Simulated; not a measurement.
# RbH (model cell, started as wurtzite): phonons and vibrational spectra

Aim: the phonons of RbH (model cell, started as wurtzite) at a cell relaxed beforehand at this level. After the zone centre comes a 3×3×2 q mesh on a 6×6×4 k mesh.

Main program and level: unnamed code; DFT PBEsol, scalar-relativistic, plane waves, PAW; PAW set soft_1.

The structure was built from a prototype and need not be the compound's stable phase.

### Step 1. The structure

The structure is hexagonal, space group P6_3/mmc (No. 194). The conventional cell has a = 4.955 Å, b = 4.955 Å, c = 5.890 Å, α = 90.00°, β = 90.00°, γ = 120.00°. Rb has 5 H at 2.86 to 2.95 Å nearest. H has 5 Rb at 2.86 to 2.95 Å nearest. Farther neighbours are not listed.

### Step 2. Zone-centre response

The cell comes from relaxations at this level that are not shown. The zone centre comes first: it holds the modes that light can see, as far as symmetry allows. The response to a homogeneous field gives the Born charges and the dielectric tensor, and its change with displacement the Raman tensors.

input.yaml

```yaml
crystal:
  lattice:
    - [4.9549762209, 0.0, 0.0]
    - [-2.4774881105, 4.2911352825, 0.0]
    - [0.0, 0.0, 5.8896700421]
  atoms:
    - { symbol: Rb, position: [0.3333333333, 0.6666666667, -0.0624519206] }
    - { symbol: Rb, position: [0.6666666667, 0.3333333333, 0.4375480794] }
    - { symbol: H, position: [0.3333333333, 0.6666666667, 0.4374519206] }
    - { symbol: H, position: [0.6666666667, 0.3333333333, 0.9374519206] }
kpoints:
  mp_grid: { grid: [6, 6, 4] }
hamiltonian:
  xc: pbesol
  pseudopotentials: { kind: paw, paw: { folder: soft_1 }, xc_functional: pbe }
scf:
  occupations: { method: fixed }
output:
  eigenvalues: true
phonons:
  method: dfpt
  dielectric: true
  rigid_motions: translations
  raman: true
```

The run is started by

```
> dft run input.yaml --threads 4 --pin off --max-ram 10240MiB --backend cpu --events-out ev --progress --plain --runs-dir out
```

Numbers of over 12 decimals in the logs are rounded to 6 here.

Output:

```text
Engine: dft, x86_64-unknown-linux-gnu
Pseudopotentials: kind: paw
Pseudopotential: Rb, paw, valence charge 9, recommended cutoff 420 eV (normal), soft_1/Rb.paw
Pseudopotential: H, paw, valence charge 1, recommended cutoff 420 eV (normal), soft_1/H.paw
Functional definition: PBEsol
  exchange = pbesol_x
  correlation = pbesol_c
Crystal: 4 atoms, lattice volume = 125.229 Å³
Basis set: ecut = 420 eV, 2449 PW (Γ), exchange–correlation on 72×72×80 points (8 copies of the dense FFT grid, shifted against one another)
Bands: 14, of which v1, the nominal top of the filled ones, is band 10 counted from 1 (9 counted from 0)
Symmetry: 12 space group operations
k-points: 47 of 144 (irreducible under 2 space group operations, time reversal used)
Non-local potential: Rb, projectors of the file, l = 0: 3, l = 1: 2, l = 2: 2
Non-local potential: H, projectors of the file, l = 0: 2, l = 1: 1
PAW form: soft (Blöchl's): semilocal exchange-correlation on the pseudo side does not see the compensation charge
PAW frozen core: Rb, regenerated for the run's functional, and the local potential with it (the file was generated under x = pbe(κ = 0.804, μ = 0.219515), c = pbe(β = 0.066725))
PAW one-centre angular grid: Rb, 110 points (default); XC on 64 Gauss nodes
PAW one-centre angular grid: H, 110 points (default); XC on 64 Gauss nodes
Initial density: superposition of atomic densities (chi_scale 0.1, normalization cell, long waves kept (reshape's long-wave potential 0.00 eV rms))
Initial wavefunctions: pseudopotential atomic-orbital guess
Functional: x = pbesol(κ = 0.804, μ = 0.123457), c = pbesol(β = 0.046)
SCF iter   1: F=—  HF=-6466.862070 eV  |F-HF|=—  |Δ(HF+E_count)|=         —  Δρ=3.71e-2  dr2=3.03e0  ethr=3.10e-3  ⟨swp⟩=5.4  Hψ=3175  notcnv=0  defer=90
preconditioner: auto → Resta (q_TF=auto, 2.010 Å⁻¹)  ε∞=2.2  [insulator: Δε(μ)=4.380 eV  Ē_g=12.274 eV  n_scr=20 (ndim 8)  ℏωp=13.3 eV  f_vac=0.000  ε∞_Penn≈2.2]
SCF iter   2: F=—  HF=-6465.908306 eV  |F-HF|=—  |Δ(HF+E_count)|=   9.54e-1  Δρ=1.22e-2  dr2=5.00e-1  ethr=3.10e-3  ⟨swp⟩=2.0  Hψ=1229  notcnv=0  defer=90
SCF iter   3: F=—  HF=-6465.810022 eV  |F-HF|=—  |Δ(HF+E_count)|=   9.83e-2  Δρ=4.35e-3  dr2=2.65e-2  ethr=2.50e-3  ⟨swp⟩=2.0  Hψ=1216  notcnv=0  defer=92
SCF iter   4: F=—  HF=-6465.833478 eV  |F-HF|=—  |Δ(HF+E_count)|=   2.35e-2  Δρ=6.51e-4  dr2=1.39e-3  ethr=1.33e-4  ⟨swp⟩=3.0  Hψ=941  notcnv=0  defer=92
SCF iter   5: F=—  HF=-6465.836120 eV  |F-HF|=—  |Δ(HF+E_count)|=   2.64e-3  Δρ=1.49e-4  dr2=3.68e-5  ethr=6.95e-6  ⟨swp⟩=4.1  Hψ=1236  notcnv=0  defer=93
SCF iter   6: F=—  HF=-6465.836229 eV  |F-HF|=—  |Δ(HF+E_count)|=   1.09e-4  Δρ=2.84e-5  dr2=1.20e-6  ethr=1.84e-7  ⟨swp⟩=2.7  Hψ=1181  notcnv=0  defer=93
SCF iter   7: F=—  HF=-6465.836228 eV  |F-HF|=—  |Δ(HF+E_count)|=   1.08e-6  Δρ=3.96e-6  dr2=2.04e-8  ethr=6.02e-9  ⟨swp⟩=2.0  Hψ=1128  notcnv=0  defer=57
SCF iter   8: F=—  HF=-6465.836228 eV  |F-HF|=—  |Δ(HF+E_count)|=   1.30e-7  Δρ=1.05e-6  dr2=2.39e-9  ethr=1.02e-10  ⟨swp⟩=2.0  Hψ=1034  notcnv=0  defer=57
SCF iter   9: F=-6465.836228 eV  HF=-6465.836228 eV  |F-HF|=5.46e-11  |Δ(HF+E_count)|=   7.89e-9  Δρ=1.78e-7  dr2=4.85e-11  ethr=1.00e-12  ⟨swp⟩=9.3  Hψ=5527  notcnv=0
SCF 1 converged in 9 iterations: F = -6465.836228 eV  dr2 = 4.85e-11
  greatest PAW one-centre occupation: 0.974 electrons in one spin orbital (limit 2), on the Rb atom at site 1 (counted from 0), in its partial waves of l = 0
DFPT response loops at Γ: preconditioner auto → none (the input reference at scf.mixing.eps_inf says where Resta's filter doesn't serve); β = 0.50; Broyden in place of MSR1
── the response to a field inside a basis, on 8×8×6 k-points: an SCF that follows is theirs, and a resumed run solves both again ──
Bands: 11, of which v1, the nominal top of the filled ones, is band 10 counted from 1 (9 counted from 0)
k-points: 60 of 384 (irreducible under 4 space group operations, time reversal used)
Initial density: handed on by an earlier stage of this run
Initial wavefunctions: pseudopotential atomic-orbital guess (no wavefunctions were taken with the density)
Eigensolver: Dense (60 Hₖ)
SCF iter   1: F=—  HF=-6465.835103 eV  |F-HF|=—  |Δ(HF+E_count)|=         —  Δρ=1.09e-4  dr2=2.99e-6  ethr=1.00e-1
preconditioner: auto → Resta (q_TF=auto, 2.010 Å⁻¹)  ε∞=2.4  [insulator: Δε(μ)=3.201 eV  Ē_g=11.241 eV  n_scr=20 (ndim 8)  ℏωp=13.3 eV  f_vac=0.164  ε∞_Penn≈2.4]
SCF iter   2: F=—  HF=-6465.835106 eV  |F-HF|=—  |Δ(HF+E_count)|=   3.19e-6  Δρ=5.54e-5  dr2=7.63e-7  ethr=1.49e-8
SCF iter   3: F=—  HF=-6465.835107 eV  |F-HF|=—  |Δ(HF+E_count)|=   1.35e-6  Δρ=3.59e-6  dr2=7.13e-9  ethr=3.81e-9
SCF iter   4: F=—  HF=-6465.835107 eV  |F-HF|=—  |Δ(HF+E_count)|=   8.73e-9  Δρ=3.41e-7  dr2=1.32e-10  ethr=3.56e-11
SCF iter   5: F=-6465.835107 eV  HF=-6465.835107 eV  |F-HF|=1.82e-11  |Δ(HF+E_count)|=  2.82e-10  Δρ=7.16e-8  dr2=7.86e-12  ethr=1.00e-12
SCF 1 converged in 5 iterations: F = -6465.835107 eV  dr2 = 7.86e-12
DFPT response loops at Γ: mixed as the last ones told, above
DFPT response loops at Γ: mixed as the last ones told, above
SCF converged after 9 iterations
Free energy (F): -6465.836228 eV
Harris-Foulkes:  -6465.836228 eV  (|F-HF|=5.46e-11)
Internal energy: -6465.836228 eV  (E = F + TS)
E sigma→0 (E₀):  -6465.836228 eV
Fermi energy:    1.400008 eV
--- Per-component energies (eV) ---
  E_band       = -199.480654
  E_kinetic    = 387.012858
  E_local      = -1270.955280  (includes V_loc(G=0)·N_el)
  E_nonlocal   = 379.416867
  E_hartree    = 334.213155
  E_xc         = -262.650735
  E_vxc        = -279.422067  (∫ρ·V_xc dr)
  E_paw        = -5148.009257  (= ΣΔE_a)
  E_vpaw       = -83.957619  (= ΣTr[D̂ρ^β])
  E_aug_tail   = -0.001689  (compensation charges beyond the density's cutoff)
  E_ewald      = -885.109490
  E_core_change = 0.247343  (= ΣΔE_core)
  E_smearing   = -0.000000  (= −TS)
  E_closure    = 0.000000  (closes the sum)
  Σ components = -6465.836228   (vs F -6465.836228, Δ=0.00e0)
--- Band table (eV; the first three rows and the last of 47) ---
  k-point 0: bands = [... 6 lower, -8.6130, -8.4915, -0.2460, 0.8564, 6.4309, 6.9735, 6.9735, 7.0306]
  k-point 1: bands = [... 6 lower, -8.6361, -8.5785, 0.0589, 0.8915, 6.4005, 6.4571, 6.7618, 6.7618]
  k-point 2: bands = [... 6 lower, -8.6917, -8.6917, 0.6534, 0.6534, 6.1550, 6.1550, 6.8052, 6.8052]
  k-point 46: bands = [... 6 lower, -8.6466, -8.5586, 0.9558, 1.2350, 4.7398, 5.4909, 6.7196, 6.8256]
--- Phonons (Γ-DFPT): 4 representative perturbations + reference, on 47 of 144 k-points (Σ response iterations 12) ---
  k mesh reduced under 2 symmetry operations, with k and −k counted as one. Each operation leaves every solved perturbation unchanged. A smaller set is not considered because the run solves the response to a homogeneous field
  ASR residual: 8.725e-5 → 0.000e0 eV/Å²; symmetrization residual: 3.979e-7 eV/Å²
  ASR residual per site (eV/Å²): 8.73e-5 8.73e-5 4.32e-5 4.32e-5
  Γ frequencies (cm⁻¹): 0.00 0.00 0.00 54.74 54.74 86.37 440.42 513.16 513.16 524.16 524.16 567.83
  ε∞ (high-frequency dielectric tensor):
        2.501248    -0.000000    -0.000000
       -0.000000     2.501248    -0.000000
       -0.000000    -0.000000     2.609907
  ε⁰ (static dielectric tensor: ions relaxed, cell fixed):
        5.031582    -0.000000    -0.000000
       -0.000000     5.031582    -0.000000
       -0.000000    -0.000000     6.934316
  ε⁰ − ε∞ (ionic part):
        2.530334    -0.000000    -0.000000
       -0.000000     2.530334     0.000000
       -0.000000     0.000000     4.324409
  softest optical mode at Γ: 54.74 cm⁻¹; the repairs (sum rule, projections) moved no ω² at Γ by more than (3.60 cm⁻¹)²
  Born effective charges Z* (e; rows j = field, columns β = displacement):
    site 0:
         0.91907   -0.00000   -0.00000
        -0.00000    0.91907   -0.00000
        -0.00000   -0.00000    1.03120
    site 1:
         0.91907   -0.00000   -0.00000
        -0.00000    0.91907   -0.00000
        -0.00000   -0.00000    1.03120
    site 2:
        -0.91907    0.00000    0.00000
         0.00000   -0.91907    0.00000
         0.00000    0.00000   -1.03120
    site 3:
        -0.91907    0.00000    0.00000
         0.00000   -0.91907    0.00000
         0.00000    0.00000   -1.03120
  Z* charge neutrality: 1.204e-3 e pre-enforcement
  solved inside a basis spanned on kpoints, on 8×8×6 k-points: ε∞ is read to err by 5.3e-3, Z* by 9.8e-3 e (field_mesh: kpoints solves on kpoints); Z* is corrected for what the basis lacks
  Raman tensors (in the event stream and the table raman_tensors.tsv): an entry may err by 9.1e-3 Å², one of the second-order susceptibility by 3.9e-4 pm/V (basis, points and sum rule); their sum over the sites missed zero by 5.495e-5 Å² ahead of its enforcement
  optical modes at Γ without the LO–TO term, one row a degenerate level:
      ω (cm⁻¹)  modes    IR ((D/Å)²/amu)  static Raman (Å⁴/amu)  depolarisation
         54.74      2             0.0000                 0.3495           0.750
         86.37      1             0.0000                 0.0000               —
        440.42      1            49.2503                 0.0001               —
        513.16      2            78.2439                 0.0000               —
        524.16      2             0.0000                59.9923           0.750
        567.83      1             0.0000                 0.0000               —
  optical modes at Γ + LO–TO along q̂ = [1.0000, 0.0000, 0.0000]:
      ω (cm⁻¹)  modes    IR ((D/Å)²/amu)  static Raman (Å⁴/amu)  depolarisation
         54.74      2             0.0000                 0.3495           0.750
         86.37      1             0.0000                 0.0000               —
        440.42      1            49.2503                 0.0001               —
        513.16      1            39.1219                 0.0000               —
        524.16      2             0.0000                59.9923           0.750
        567.83      1             0.0000                 0.0000               —
        727.82      1            39.1219                 0.0000               —
  optical modes at Γ + LO–TO along q̂ = [0.0000, 1.0000, 0.0000]:
      ω (cm⁻¹)  modes    IR ((D/Å)²/amu)  static Raman (Å⁴/amu)  depolarisation
         54.74      2             0.0000                 0.3495           0.750
         86.37      1             0.0000                 0.0000               —
        440.42      1            49.2503                 0.0001               —
        513.16      1            39.1219                 0.0000               —
        524.16      2             0.0000                59.9923           0.750
        567.83      1             0.0000                 0.0000               —
        727.82      1            39.1219                 0.0000               —
  optical modes at Γ + LO–TO along q̂ = [0.0000, 0.0000, 1.0000]:
      ω (cm⁻¹)  modes    IR ((D/Å)²/amu)  static Raman (Å⁴/amu)  depolarisation
         54.74      2             0.0000                 0.3495           0.750
         86.37      1             0.0000                 0.0000               —
        513.16      2            78.2439                 0.0000               —
        524.16      2             0.0000                59.9923           0.750
        567.83      1             0.0000                 0.0000               —
        717.89      1            49.2503                 0.0000               —
```

Wall time 60 s (4 threads of Intel Xeon Platinum 8375C at 2.90GHz (Ice Lake), shared host); peak memory 1.4 GiB.

The column dr2 measures how far the density is from self-consistency, as an energy; F and HF (Harris–Foulkes) agree once it is small.

This step gave:

| Property | Result |
| --- | --- |
| gap on the k-mesh | 3.152 eV |
| volume per atom | 31.31 Å³ |
| sum-rule residual before enforcement | 8.73e-5 eV/Å² |
| miss of the charge sum rule | 0.001204 e |
| estimated error of the dielectric tensor | 0.005288 |
| estimated error of the Born charges | 0.009823 e |
| point group | 6mm |
| highest optical mode at the zone centre (no LO-TO term) | 567.8 cm⁻¹ |
| lowest optical zone-centre mode | 54.74 cm⁻¹ |
| mean high-frequency dielectric constant | 2.537 |
| largest Born charge (third of the trace) | 0.9565 e |
| mean static dielectric constant | 5.666 |
| top of the zone-centre spectrum with the field | 727.8 cm⁻¹ |

Without the LO-TO term. Patterns of degenerate modes are one choice out of their space. Modes at Γ, with each element's share of the kinetic energy:

```
mode  frequency (cm⁻¹)  symmetry  Rb %  H %
   1               0.0  acoustic    99    1
   2               0.0  acoustic    99    1
   3               0.0  acoustic    99    1
   4              54.7        E2    99    1
   5              54.7        E2    99    1
   6              86.4        B1   100    0
   7             440.4        A1     1   99
   8             513.2        E1     1   99
   9             513.2        E1     1   99
  10             524.2        E2     1   99
  11             524.2        E2     1   99
  12             567.8        B1     0  100
```

Displacements in mode 4 (54.7 cm⁻¹), the largest set to 1:
```
Rb1 -1.00  0.13  0.00
Rb2  1.00 -0.13  0.00
H3   0.67 -0.09  0.00
H4  -0.67  0.09  0.00
```

Displacements in mode 9 (513.2 cm⁻¹), the largest set to 1:
```
Rb1 -0.01  0.00  0.00
Rb2 -0.01  0.00  0.00
H3   1.00 -0.01  0.00
H4   1.00 -0.01  0.00
```

Optical modes at the zone centre, without and with the macroscopic field of the longitudinal modes; each column is sorted by frequency, so a row need not hold one and the same mode. Modes with and without the field, by row:

```
rank among optical modes  no field (cm⁻¹)  q along (1, 0, 0) (cm⁻¹)  q along (0, 0, 1) (cm⁻¹)
                       1             54.7                      54.7                      54.7
                       2             54.7                      54.7                      54.7
                       3             86.4                      86.4                      86.4
                       4            440.4                     440.4                     513.2
                       5            513.2                     513.2                     513.2
                       6            513.2                     524.2                     524.2
                       7            524.2                     524.2                     524.2
                       8            524.2                     567.8                     567.8
                       9            567.8                     727.8                     717.9
```

Born charge (rows field, columns displacement) (e), principal values of the symmetric part by kind of site:

```
atom  atoms with these values    low  middle   high   mean
 Rb1                        2   0.92    0.92   1.03   0.96
  H3                        2  -1.03   -0.92  -0.92  -0.96
```

In full for H3:

```
-0.92  0.00  0.00
 0.00 -0.92  0.00
 0.00  0.00 -1.03
```

High-frequency dielectric tensor:

```
2.50 0.00 0.00
0.00 2.50 0.00
0.00 0.00 2.61
```

Static dielectric tensor (ions relaxed, fixed cell):

```
5.03 0.00 0.00
0.00 5.03 0.00
0.00 0.00 6.93
```

Transverse modes. Lines of the infrared spectrum (strongest = 100):

```
position (cm⁻¹)  label  relative intensity
             55     E2                 0.0
             86     B1                 0.0
            440     A1                  63
            513     E1                 100
            524     E2                 0.0
            568     B1                 0.0
```

Activity x (w_L - w)^4 (n + 1)/w, 532 nm, 300 K; modes without the macroscopic field alone. Lines of the Raman spectrum (strongest = 100):

```
position (cm⁻¹)  label  relative intensity
             55     E2                  25
             86     B1                 0.0
            440     A1                 0.0
            513     E1                 0.0
            524     E2                 100
            568     B1                 0.0
```

Before it was imposed, the acoustic sum rule was missed by 8.7e-5 eV/Å² and the charge sum rule by 0.0012 e. Small misses are needed for a sound result but don't prove that mesh and cutoff are converged. The lowest optical mode is real, 54.7 cm⁻¹.

(Part 1 of 2 ends here.)

[Logs are printed without paths, hosts, clocks, repeated set-up lines and the standing remarks that a program may print on its own settings, such as how far it seeks lower states.]

[Hosts, paths, dates, database ids (printed as entryN), source tags and the programs' standing remarks are cut or masked in the printed files.]
